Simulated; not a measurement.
Computed results, one entry a study.

```
! title: 3-layer 2H-WSe2 (2H stacking) in a perpendicular field
! method: plane-wave DFT, PBE-D3(BJ), built-in PAW (and 1 further level or step)
! program: unnamed code
! settings of one run: cutoff 420 eV, 18×18×1 k-mesh, Fermi-Dirac occupations, smearing width 0.02585 eV, 3 layers, stack 3-layer 2H-WSe2 (2H stacking), PAW set soft 2
! cost: 12 runs, 20 min in all on 4 threads of Arm Neoverse V1, shared host (the runs of this entry)
! notes: The program’s warnings: xc potential rough in thin density. Semilocal functionals give gaps that are too small, and excitons are not included. Spin-orbit coupling is left out, which matters for the bands of elements this heavy.
! gap without field: 1.08 eV
! ionisation energy, upper face: 4.83 eV
! electron affinity, upper face: 3.74 eV
! equivalent conductor thickness, atoms held: 16.8 Å
CELL_PARAMETERS angstrom
3.28122 0.00000 0.00000
-1.64061 2.84162 0.00000
0.00000 0.00000 34.17025
ATOMIC_POSITIONS crystal
Se 0.33333 0.66667 0.26339
W 0.00000 0.00000 0.31271
Se 0.33333 0.66667 0.36201
Se 0.00000 0.00000 0.45073
W 0.33333 0.66667 0.50000
Se 0.00000 0.00000 0.54927
Se 0.33333 0.66667 0.63799
W 0.00000 0.00000 0.68729
Se 0.33333 0.66667 0.73661
```

[Logs are printed without paths, hosts, clocks, repeated set-up lines and the standing remarks that a program may print on its own settings, such as how far it seeks lower states.]

[Hosts, paths, dates, database ids (printed as entryN), source tags and the programs' standing remarks are cut or masked in the printed files.]

[Maps of the electrostatic potential energy from the program leave out the sawtooth potential of an applied field or a dipole correction, so their vacuum need not be flat; planar profiles and work functions include it.]
